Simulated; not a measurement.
# Structural relaxation of Ge(100) slab, H on the bottom face, dimerised (48 atoms), part 2 of 2

Aim: bring Ge(100) slab, H on the bottom face, dimerised (48 atoms) to a nearby minimum of the energy and see what moves.

Kohn-Sham DFT, PBE, PAW (set soft_2), plane waves.

The cell: 32 Ge and 16 H. The main run has no spin polarisation.

So far. Step 3 (Relaxation): The relaxation changed the energy by -46.7 meV/atom, and atoms moved by 0.18 Å r.m.s., 0.45 Å at most.

## (5) Single point at the relaxed geometry

The electronic structure is read at the final geometry, in a run of its own.

input.yaml

```yaml
crystal:
  lattice:
    - [16.00324, 0.0, 0.0]
    - [0.0, 8.00162, 0.0]
    - [0.0, 0.0, 15.12685]
  atoms:
    - { symbol: Ge, position: [0.12606, 0.25051, 0.38776] }
    - { symbol: Ge, position: [0.00078, 0.24843, 0.47679] }
    - { symbol: Ge, position: [0.00251, 0.48771, 0.57805] }
    - { symbol: Ge, position: [0.1228, 0.07124, 0.69276] }
    [... 38 atom lines left out ...]
    - { symbol: H, position: [0.62722, 0.58825, 0.33113] }
    - { symbol: H, position: [0.62737, 0.90414, 0.32932] }
    - { symbol: H, position: [0.87563, 0.09536, 0.33216] }
    - { symbol: H, position: [0.87586, 0.40322, 0.33057] }
    - { symbol: H, position: [0.87671, 0.90789, 0.33009] }
    - { symbol: H, position: [0.87604, 0.59584, 0.3313] }
kpoints:
  mp_grid: { grid: [1, 2, 1] }
hamiltonian:
  xc: pbe
scf:
  occupations: { method: fermi_dirac, width: 0.05 }
output:
  forces: true
  populations: true
  dos:
    method: { smearing: { sigma: 0.1 } }
    de: 0.1
    projected:
      site_lists:
        Ge: [Ge]
        H: [H]
        slab: [0, 1, 2, 3, 4, 5, 6, 7, 8, 9, 10, 11, 12, 13, 14, 15, 16, 17, 18, 19, 20, 21, 22, 23, 24, 25, 26, 27, 28, 29, 30, 31]
        hydrogen: [32, 33, 34, 35, 36, 37, 38, 39, 40, 41, 42, 43, 44, 45, 46, 47]
  eigenvalues: true
  write_density: true
  write_potential: true
  volumetric_format: npy
```

The run is started by

```
dft run input.yaml --threads 8 --pin off --max-ram 15872MiB --backend cpu --events-out ev --progress --plain --runs-dir out
```

Numbers of over 12 decimals in the logs are rounded to 6 here.

Output:

```text
[...]
Crystal: 48 atoms, lattice volume = 1937.021 Å³
Basis set: ecut = 420 eV, 37849 PW (Γ), exchange–correlation on 216×108×216 points (8 copies of the dense FFT grid, shifted against one another)
Bands: 280, of which v1, the nominal top of the filled ones, is band 232 counted from 1 (231 counted from 0)
Symmetry: 1 space group operations
[...]
k-points: 2
[...]
SCF iter   1: F=—  HF=-137679.658640 eV  |F-HF|=—  |Δ(HF+E_count)|=         —  Δρ=2.63e-3  dr2=5.55e-1  ethr=1.77e-3  ⟨swp⟩=6.0  Hψ=2050  notcnv=0  defer=29
[...]
SCF iter   9: F=-137679.562589 eV  HF=-137679.562589 eV  |F-HF|=9.02e-10  |Δ(HF+E_count)|=   1.87e-7  Δρ=1.01e-6  dr2=5.00e-8  ethr=2.16e-11  ⟨swp⟩=17.5  Hψ=4185  notcnv=0
SCF 1 converged in 9 iterations: F = -137679.562589 eV  dr2 = 5.00e-8
[...]
WARN: The output density's exchange-correlation potential varies sharply where the density is thin. Do not read a vacuum level from v_tot or v_xc, or from such a field of the output density. On a cell that repeats whose density bears no net charge and no dipole along the vacuum's axis use v_es (v_loc + v_h of the components); [...]
SCF converged after 9 iterations
Free energy (F): -137679.562589 eV
[...]
Internal energy: -137679.536178 eV  (E = F + TS)
E sigma→0 (E₀):  -137679.549383 eV
Entropy (-TS):   -0.026410 eV (-0.550 meV/atom)
Fermi energy:    0.471789 eV
[...]
--- Forces (eV/Å), atoms counted from 1 ---
  atom   1  Ge    -0.01778661     0.06268277     0.05661653
  atom   2  Ge     0.02564710    -0.01640487    -0.02297897
  atom   3  Ge     0.00520383     0.02926901     0.00182096
  atom   4  Ge     0.00249109     0.01776766     0.00709150
  atom   5  Ge     0.22689704    -0.67428520     0.04032198
  atom   6  Ge     0.00095064     0.00264907     0.02160663
  atom   7  Ge     0.00439591     0.02010729    -0.03236180
  atom   8  Ge    -0.00847586    -0.02435196     0.01683478
  atom   9  Ge    -0.02262764    -0.34588514    -0.41005374
  atom  10  Ge     0.02232635     0.00405487    -0.01868914
  atom  11  Ge     0.01496838    -0.00800620    -0.00064245
  atom  12  Ge    -0.02661536     0.02783501     0.03183158
  atom  13  Ge    -0.02833287    -1.24890428     2.14038810
  atom  14  Ge    -0.00896860     0.00431950    -0.00768761
[...]
atom  47  H     -0.01076776    -0.53640265     0.17177380
  atom  48  H     -0.05260481    -0.41654604    -0.42439431
  max |Σ_I F_I| component: 8.65e-5 eV/Å
--- Band table (eV) ---
[...]
--- Löwdin populations: 48 sites ---
  site symbol       q [e]
     0     Ge     13.8285
     1     Ge     14.0135
     2     Ge     14.0131
[...]
47      H      1.0321
  spilling = 0.002675 (of n_electrons = 464.000000)
```

The job ended after 23 s (8 threads of Arm Neoverse V2, shared host; peak memory 5 GiB; 2.8 min of CPU time).

The program notes that the exchange-correlation potential is rough where the density is thin.

The run gave:

* free energy: -137679.5626 eV
* free energy per atom: -2868.3242 eV/atom
* SCF cycles: 9
* r.m.s. force component: 0.3608 eV/Å
* longest force: 2.478 eV/Å
* Fermi energy: 0.4718 eV
* spacing of highest filled and lowest empty level: 0.2871 eV
* levels partly filled by over 2 per cent: 2
* spilling of the projection: 0.002675

Neighbours are counted within 2.83 Å (Ge-Ge), 1.89 Å (Ge-H), the cutoffs taken from the relaxation.

Length of the force by element and coordination:

```csv
element,coordination,atoms,mean length of the force (eV/Å),spread,least,most
Ge,all,32,0.249,0.527,0.0126,2.48
Ge,3,8,0.0325,0.0101,0.0193,0.05
Ge,4,24,0.321,0.591,0.0126,2.48
H,all,16,0.555,0.429,0.115,1.96
```

Löwdin charges by element and coordination (they lack the spilled electrons, 0.026 e an atom on average):

```csv
element,coordination,atoms,mean charge (e),spread,least,most
Ge,all,32,0.0573,0.0953,-0.0664,0.201
Ge,3,8,0.0566,0.122,-0.0664,0.184
Ge,4,24,0.0575,0.0846,-0.0287,0.201
H,all,16,-0.037,0.0039,-0.0451,-0.0305
```

By region:

```csv
region,atoms,mean length of the force (eV/Å)
slab,32,0.249
hydrogen,16,0.555
```

States in the cell by windows of 1 eV, zero at the Fermi level; the larger projections on atomic orbitals stand beside the total:

```csv
from (eV),to (eV),total,slab,Ge p,Ge s,H s,hydrogen
-18,-13,0.0,0.0,0.0,0.0,0.0,0.0
-13,-12,0.1,0.1,0.0,0.1,0.0,0.0
-12,-11,6.7,6.3,1.2,5.1,0.4,0.4
-11,-10,8.1,7.1,1.5,5.6,0.9,0.9
-10,-9,16.1,14.2,3.5,10.6,1.9,1.9
-9,-8,6.6,6.0,1.7,4.3,0.5,0.5
-8,-7,9.4,8.2,2.9,5.3,1.1,1.1
-7,-6,9.7,8.1,3.9,4.2,1.5,1.5
-6,-5,10.7,8.5,4.2,4.2,2.1,2.1
-5,-4,8.6,5.5,4.0,1.5,3.0,3.0
-4,-3,11.8,10.6,9.6,0.9,1.1,1.1
-3,-2,23.6,20.8,19.9,0.9,2.6,2.6
-2,-1,18.2,17.0,16.2,0.7,1.0,1.0
-1,0,14.6,13.9,13.0,0.9,0.5,0.5
0,1,7.4,7.1,5.8,1.3,0.1,0.1
1,2,13.2,12.2,8.9,3.3,0.3,0.3
2,3,18.5,15.8,12.3,3.6,1.0,1.0
3,4,22.4,16.3,14.0,2.3,1.8,1.8
```

Between -25 and -18 eV lie 320 more states.

The levels nearest the highest filled one (over half full), pooled over k-points and spins:

```csv
level less the highest filled one (eV),occupation
-0.411,2
-0.377,2
-0.375,2
-0.262,2.00
-0.216,2.00
0,1.87
0.287,0.091
0.331,0.039
0.709,0
0.967,0
0.985,0
1.05,0
```

Planar average of the electrostatic potential energy along the normal, with the Fermi level as zero, after a running mean with a triangular window 4 Å wide at its base:

```csv
height (Å),potential energy (eV)
0.0,4.43
0.4,4.42
0.8,4.42
1.3,4.41
1.7,4.40
2.1,4.38
2.5,4.34
2.9,4.21
3.4,3.85
3.9,2.94
4.3,1.91
4.8,0.65
5.2,-0.64
5.6,-1.77
6.0,-2.61
6.4,-3.10
6.9,-3.37
7.3,-3.55
7.7,-3.68
8.1,-3.79
8.5,-3.89
9.0,-3.79
9.4,-3.32
9.8,-2.51
10.2,-1.43
10.6,-0.14
11.1,1.18
11.6,2.65
12.0,3.44
12.5,3.96
12.9,4.26
13.3,4.39
13.7,4.43
14.1,4.44
14.6,4.44
15.0,4.43
```

Valence density in the cb plane at fractional x = 0.126, with atoms of Ge and H within 0.2 Å of it. It is the smooth field of the valence electrons, not physical close to the nuclei.

Ten steps, logarithmic in the rise over the least value, from '0' (0 e/Å³) to '9' (31 e/Å³), each cell a mean:
```
0000000000000111000000000001122110000000000
0000000000000232100000000000000000000000000
0000000000000233211000000000000000000000000
0000000000000123442100000000000000000000000
0000000000000124895210000000000000000000000
0000000000000125996210000000000000000000000
0000000000000123563110000000000000000000000
0000000000000122221100000000000000000000000
0000000000000232110000000000000000000000000
0000000000000122100000000000000000000000000
0000000000000111000000000011100000000000000
0000000000000111000000000123210000000000000
0000000000000232100000001257520000000000000
0000000000000233211000001379731000000000000
0000000000000123442100001267521000000000000
0000000000000125884210000123211000000000000
0000000000000126995210000011111000000000000
0000000000000124663100000011121100000000000
0000000000000223221100000001244310000000000
0000000000000233110000000011488521000000000
0000000000000122100000000012599621000000000
0000000000000111000000000001356310000000000
```
Columns run along c (15.1 Å), rows up along b (8.0 Å). Atoms in or near the plane, at fractional coordinates: Ge at (0.39, 0.25), Ge at (0.69, 0.07), Ge at (0.39, 0.75), Ge at (0.63, 0.37), H at (0.33, 0.09), H at (0.33, 0.41), H at (0.33, 0.90), H at (0.33, 0.59).

Electrostatic potential energy in the cb plane at fractional x = 0.126, with atoms of Ge and H within 0.2 Å of it. With pseudopotentials it is smooth inside the atoms' cores, unlike the true potential.

Ten even steps from '0' (-34 eV) to '9' (5 eV), each cell a mean:
```
9999999999999878999999999998644689999999999
9999999999999405889999999999888899999999999
9999999999999525667899999999999999999999999
9999999999999864113689999999999999999999999
9999999999999851000489999999999999999999999
9999999999999851000489999999999999999999999
9999999999999862001589999999999999999999999
9999999999999856446899999999999999999999999
9999999999999304888999999999999999999999999
9999999999999637999999999999999999999999999
9999999999999889999999999887889999999999999
9999999999999868999999998643468999999999999
9999999999999405889999997300037999999999999
9999999999999625667899986200027899999999999
9999999999999863114799987300037999999999999
9999999999999851001589998632368999999999999
9999999999999840000589999877788999999999999
9999999999999862002689999998766789999999999
9999999999999755446899999987311379999999999
9999999999999404888999999985100158999999999
9999999999999636999999999985000048999999999
9999999999999989999999999986200269999999999
```
Columns run along c (15.1 Å; values clipped at the 3rd and 97th percentile), rows up along b (8.0 Å). Atoms in or near the plane, at fractional coordinates: Ge at (0.39, 0.25), Ge at (0.69, 0.07), Ge at (0.39, 0.75), Ge at (0.63, 0.37), H at (0.33, 0.09), H at (0.33, 0.41), H at (0.33, 0.90), H at (0.33, 0.59).

Mean Löwdin charges: Ge +0.06, H -0.04 e. Charges this small depend on the projection, at times even in sign. Within 0.4 eV of the Fermi level the largest share is Ge p (88 % of the projected weight). The potential slopes across the vacuum by 0.018 eV/Å: the slab bears a dipole, and with periodic images along the normal there is no flat vacuum level to read.

A closer look about Ge13, whose charge lies farthest from its element's mean: 13 atoms, nearest first, numbered in the order of the input, with positions taken from that point.

```csv
atom,x,y,z,distance (Å),bonds,Löwdin charge (e),Fx,Fy,Fz (eV/Å)
Ge13,0.00,0.00,0.00,0.00,4,0.20,-0.03,-1.25,2.14
H40,-0.03,1.18,-0.81,1.43,1,-0.03,-0.01,1.53,-1.23
H39,-0.03,-1.24,-0.86,1.51,1,-0.03,-0.03,-0.27,-0.33
Ge22,2.00,-0.02,1.49,2.49,4,0.01,0.00,0.00,0.02
Ge14,-2.00,-0.01,1.52,2.51,4,0.01,-0.01,0.00,-0.01
H37,-0.04,2.69,-0.86,2.83,1,-0.04,-0.10,0.61,0.11
H38,-0.02,-2.78,-0.85,2.90,1,-0.04,-0.07,-0.14,-0.22
Ge9,-0.06,3.98,0.04,3.98,4,0.16,-0.02,-0.35,-0.41
Ge21,4.00,-0.02,0.02,4.00,4,0.18,-0.08,-0.73,0.78
Ge9,-0.06,-4.02,0.04,4.02,4,0.16,-0.02,-0.35,-0.41
Ge11,-1.74,-2.03,3.01,4.03,4,0.02,0.01,-0.01,0.00
Ge5,-4.06,-0.01,0.07,4.06,4,0.16,0.23,-0.67,0.04
Ge19,1.99,-2.09,2.89,4.08,4,-0.01,0.00,0.02,0.00
```

The column of bonds counts only the pairs Ge-Ge within 2.83 Å, Ge-H within 1.89 Å; other neighbours, such as metal atoms beside each other in a compound, aren't counted, and periodic images can show an atom twice.

## (6) What came out

- energy change in the relaxation: -46.75 meV/atom
- r.m.s. displacement: 0.18 Å
- largest displacement: 0.445 Å
- free energy per atom: -2868.3242 eV/atom
- r.m.s. force component: 0.3608 eV/Å
- spacing of highest filled and lowest empty level: 0.2871 eV
- wall time of the 3 DFT runs: 2.7 min

What this shows: Relaxation lowers the energy by 46.7 meV/atom and moves atoms by 0.18 Å r.m.s.; the r.m.s. force component goes from 0.63 to 0.36 eV/Å, held atoms included. By the final cutoffs no bond was broken or made. From the first step to the last the energy fell by 2.244 eV, and the largest move was 0.44 Å (Ge32, with 1 other atom within 2 % of it). The Ge-Ge bonds change most in mean length: from 2.448 Å (spread 0.094) to 2.500 Å (spread 0.051). With the cutoffs above, 75 % of Ge atoms have 4 and all H atoms have 1 bonded neighbour. The highest filled and lowest empty levels differ by 0.287 eV on the run's k-points; the mesh holds the band edges only if they fold onto it, so the gap at this level can be narrower or closed, and states at the surface or the caps may set it. 2 levels are partly filled, by over 2 %, under the smearing.

Caveats: The slab bears a dipole and has periodic images along its normal, so a spurious field crosses the vacuum. 24 atoms were held in place, and force statistics include the forces on them.

[Logs are printed without paths, hosts, clocks, repeated set-up lines and the standing remarks that a program may print on its own settings, such as how far it seeks lower states.]

[Hosts, paths, dates, database ids (printed as entryN), source tags and the programs' standing remarks are cut or masked in the printed files.]
